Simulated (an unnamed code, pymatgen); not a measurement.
# Powder pattern of Tl2InF5

Space group P4/mmm (no. 123), a = 6.4636 Å, c = 4.2472 Å.

```csv
site,atom,x,y,z
2e,Tl,1/2,0,1/2
1a,In,0,0,0
4j,F,0.2275,0.2275,0
1b,F,0,0,1/2
```

The structure is made up (other elements in a known structure type) and was relaxed with DFT (PBE) in that symmetry; it need not be stable.

Give the powder pattern for neutrons of λ = 1.1545 Å (absorption by In left out), 2θ from 2° to 60° (lines of intensity 2 or more; no thermal factor).

```tsv
2θ (°)	d (Å)	I	hkl
10.248	6.4636	30.8	100
14.512	4.5705	5.1	110
21.385	3.1113	23.4	111
23.038	2.8906	3.3	210
25.940	2.5719	100.0	201
27.957	2.3897	2.2	211
29.263	2.2852	55.2	220
31.546	2.1236	25.7	002
32.809	2.0440	3.2	310
33.251	2.0175	6.2	102
34.966	1.9215	4.1	301
36.530	1.8418	13.5	311
37.568	1.7927	10.4	320
39.424	1.7114	2.4	212
40.915	1.6516	2.8	321
41.860	1.6159	26.5	400
43.212	1.5677	3.6	410
43.563	1.5556	53.3	222
46.155	1.4727	3.5	312
47.474	1.4340	7.8	331
49.845	1.3699	12.7	322
49.907	1.3683	51.2	421
50.535	1.3524	4.8	113
52.865	1.2968	27.7	203
53.043	1.2927	5.0	500, 430
53.345	1.2860	35.1	402
54.476	1.2612	4.9	412
55.649	1.2367	5.3	431, 501
56.749	1.2147	9.6	511
57.779	1.1948	2.3	422
59.470	1.1638	5.9	313
59.970	1.1550	6.7	521
```

The strongest lines are 201 at 25.94°, 220 at 29.26° and 222 at 43.56°. Calculated with pymatgen: kinematic powder neutron diffraction, constant wavelength, bound coherent scattering lengths of natural elements, Lorentz factor 1/(sin² θ cos θ), nuclear scattering alone.

Intensity goes as |F|² × multiplicity × Lorentz factor, with F = Σ b exp(−B s²) × Σ exp 2πi(hx + ky + lz) over the elements, s = sin θ/λ (b in fm):

| hkl | s (Å⁻¹) | Tl: b·T × phase sum | In: b·T × phase sum | F: b·T × phase sum | abs F | m | L | I |
| --- | --- | --- | --- | --- | --- | --- | --- | --- |
| 201 | 0.194 | 8.78 × (-2.00) | 4.07 × (1.00) | 5.65 × (-4.84) | 40.9 | 8 | 20.4 | 100.0 |
| 100 | 0.077 | 8.78 × (0.00) | 4.07 × (1.00) | 5.65 × (1.56) | 12.9 | 4 | 125.9 | 30.8 |
| 212 | 0.292 | 8.78 × (0.00) | 4.07 × (1.00) | 5.65 × (0.46) | 6.7 | 16 | 9.3 | 2.4 |

For 201, |F| is 82 % of what all atoms in phase would give; for 212 it is 13 %.

Wall times of the underlying runs (Tl2InF5), all on 4 threads of Intel Xeon Platinum 8375C at 2.90GHz (Ice Lake), shared host:

| program | run | level | atoms | k-mesh | cutoff | wall time |
| --- | --- | --- | --- | --- | --- | --- |
| pymatgen | neutron powder pattern | – | – | – | – | 1.1 s |
| unnamed code | cell relaxation | PBE | 8 | 5×5×7 | 420 eV | 26 s |

[Logs are printed without paths, hosts, clocks, repeated set-up lines and the standing remarks that a program may print on its own settings, such as how far it seeks lower states.]

[A formula made up here can match a known compound.]
